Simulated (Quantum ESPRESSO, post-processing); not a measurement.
# 2H-WSeTe, 1 layer against a metal electrode, stepped through the charge of the slab, part 3 of 3

Aim: how the results for 2H-WSeTe, 1 layer against a metal electrode change with the charge of the slab.

Quantum ESPRESSO 7.5; plane-wave DFT, PBE, GBRV ultrasoft pseudopotentials.

So far. Step 4 (SCF with pw.x, 1 ×10¹³ e/cm²): Inside the slab this potential holds the local part of the pseudopotentials, which can be repulsive at the nuclei; only its value in the vacuum has a meaning of its own. Step 5 (Ground state, -1.5 ×10¹³ e/cm²): Inside the slab this potential holds the local part of the pseudopotentials, which can be repulsive at the nuclei; only its value in the vacuum has a meaning of its own.

## Step 6: Self-consistent run, -3 ×10¹³ e/cm²

m0.esm.in reads:

```
&control
  prefix = 'm0.esm'
  outdir = './out'
  pseudo_dir = './pseudo'
  calculation = 'scf'
  tprnfor = .true.
/
&system
  ibrav = 0
  nat = 3
  ntyp = 3
  ecutwfc = 40
  ecutrho = 200
  occupations = 'smearing'
  smearing = 'fd'
  degauss = 0.004
  assume_isolated = 'esm'
  esm_bc = 'bc3'
  tot_charge = -0.03066
/
&electrons
  conv_thr = 1e-08
  mixing_beta = 0.4
  electron_maxstep = 120
  mixing_mode = 'plain'
  startingpot = 'file'
/
ATOMIC_SPECIES
  Te  127.6000  te_pbe_v1.uspp.F.UPF
  W   183.8400  w_pbe_v1.2.uspp.F.UPF
  Se  78.9710  se_pbe_v1.uspp.F.UPF
CELL_PARAMETERS angstrom
  3.40174791300000 0.00000000000000 0.00000000000000
  -1.70087395700000 2.94600011000000 0.00000000000000
  0.00000000000000 0.00000000000000 19.85754675600000
ATOMIC_POSITIONS crystal
  Te  0.333333333300 0.666666666700 0.012090291396
  W   0.000000000000 0.000000000000 0.107296320696
  Se  0.333333333300 0.666666666700 0.189344460296
K_POINTS automatic
  24 24 1 0 0 0
```

On the command line:

```bash
$ cp -r out/m1.esm.save out/m0.esm.save
$ OMP_NUM_THREADS=1 mpirun -n 4 pw.x -nk 4 -in m0.esm.in > m0.esm.out
```

What it wrote:

```text
[banner, memory and clock lines left out]
Program PWSCF v.7.5 starts
[...]
Message from routine setup:
[...]
number of electrons       =        26.03
     number of Kohn-Sham states=           17
     kinetic-energy cutoff     =      40.0000  Ry
     charge density cutoff     =     200.0000  Ry
[...]
number of k points=    61  Fermi-Dirac smearing, width (Ry)=  0.0040
[...]
Dense  grid:    64183 G-vectors     FFT dimensions: (  30,  30, 180)
[...]
The initial density is read from file :
[...]
negative rho (up, down):  6.541E-02 0.000E+00
     Starting wfcs are   21 randomized atomic wfcs
[...]
negative rho (up, down):  6.537E-02 0.000E+00
[...]
estimated scf accuracy    <       0.01653290 Ry
[...]
negative rho (up, down):  6.539E-02 0.000E+00
[...]
estimated scf accuracy    <       0.15596827 Ry
[...]
negative rho (up, down):  6.541E-02 0.000E+00
[...]
estimated scf accuracy    <       0.00473862 Ry
[...]
negative rho (up, down):  6.541E-02 0.000E+00
[...]
estimated scf accuracy    <       0.00013894 Ry
[...]
negative rho (up, down):  6.539E-02 0.000E+00
[...]
estimated scf accuracy    <       0.00028505 Ry
[...]
negative rho (up, down):  6.536E-02 0.000E+00
[...]
estimated scf accuracy    <       0.00003435 Ry
[...]
negative rho (up, down):  6.536E-02 0.000E+00
[...]
estimated scf accuracy    <       0.00000221 Ry
[...]
negative rho (up, down):  6.536E-02 0.000E+00
[...]
estimated scf accuracy    <       0.00000303 Ry
[...]
negative rho (up, down):  6.533E-02 0.000E+00
[...]
estimated scf accuracy    <       0.00000293 Ry
[...]
negative rho (up, down):  6.533E-02 0.000E+00
[...]
estimated scf accuracy    <       0.00000057 Ry
[...]
negative rho (up, down):  6.535E-02 0.000E+00
[...]
estimated scf accuracy    <       0.00000023 Ry
[...]
negative rho (up, down):  6.534E-02 0.000E+00
[...]
estimated scf accuracy    <       0.00000019 Ry
[...]
negative rho (up, down):  6.534E-02 0.000E+00
[...]
the Fermi energy is    -1.1441 ev
!    total energy              =    -229.30088313 Ry
     estimated scf accuracy    <          7.0E-09 Ry
     smearing contrib. (-TS)   =      -0.00041042 Ry
     internal energy E=F+TS    =    -229.30047270 Ry
[...]
one-electron contribution =   -6414.46063668 Ry
     hartree contribution      =    3205.09809999 Ry
     xc contribution           =     -85.47002145 Ry
     ewald contribution        =    3065.53208543 Ry
     convergence has been achieved in  13 iterations
     negative rho (up, down):  6.534E-02 0.000E+00
[...]
Total force =     0.008835     Total SCF correction =     0.000631
[...]
```

The job ended after 76 s (4 MPI ranks of Arm Neoverse V1, shared host; peak memory 0.88 GiB).

This step gave:

* Fermi energy: -1.144 eV
* vacuum line at the lower end of the cell, over the Fermi level: 3.210 eV
* slope of the potential above: -0.5551 eV/Å
* vacuum line at the upper end of the cell, over the Fermi level: 1.145 eV

Inside the slab this potential holds the local part of the pseudopotentials, which can be repulsive at the nuclei; only its value in the vacuum has a meaning of its own.

## Step 7: The series side by side

The series in one table:

```
the charge of the slab (positive: electrons removed)  electrode's level over the Fermi level (eV)  far face's level over the Fermi level (eV)  field in the gap (eV/Å)
                                      -3 ×10¹³ e/cm²                                        1.145                                        3.21                  -0.5551
                                    -1.5 ×10¹³ e/cm²                                        2.555                                       3.231                  -0.2776
                                       0 ×10¹³ e/cm²                                        4.577                                       3.849                2.424e-05
                                       1 ×10¹³ e/cm²                                        6.127                                       4.459                   0.1851
                                       2 ×10¹³ e/cm²                                         7.11                                       4.499                   0.3702
                                       3 ×10¹³ e/cm²                                        8.077                                       4.524                   0.5552
                                     4.5 ×10¹³ e/cm²                                        9.516                                       4.545                   0.8326
                                       6 ×10¹³ e/cm²                                        10.95                                       4.556                     1.11
                                       7 ×10¹³ e/cm²                                         11.9                                       4.562                    1.295
                                       8 ×10¹³ e/cm²                                        12.86                                       4.568                     1.48
```

## Step 8: A check by hand

Last interval: C = Δσ/ΔV = 0.00102 e/Å² / 0.954 V × 1602 = 1.71 µF/cm².

## Step 9: Outcome

| Property | Result |
| --- | --- |
| mean capacitance at positive charge | 1.61 μF/cm² |
| effective gap ε₀/C | 5.51 Å |
| top atoms to electrode | 6.17 Å |

**Reading.** The series holds 10 members; mean capacitance at positive charge: 1.61 μF/cm²; effective gap ε₀/C: 5.51 Å; top atoms to electrode: 6.17 Å (PBE, GBRV ultrasoft). Interval by interval C lies between 1.05 and 1.74 µF/cm², least between 0 and 1×10¹³ e/cm², where the slab has few states at the Fermi level. The far face's level moves by 1.36 eV over the series, so the slab's own states take part of the voltage. The labels count charge on the starting cell; on the relaxed cell the densities are 1.020 times as large. Vacuum fills the gap; ions don't answer the charge; added electrons can spill towards the electrode at the most negative charges.

[Logs are printed without paths, hosts, clocks, repeated set-up lines and the standing remarks that a program may print on its own settings, such as how far it seeks lower states.]

[Hosts, paths, dates, database ids (printed as entryN), source tags and the programs' standing remarks are cut or masked in the printed files.]

[Maps of the electrostatic potential energy from the unnamed code leave out the sawtooth potential of an applied field or a dipole correction, so their vacuum need not be flat; planar profiles and work functions include it.]
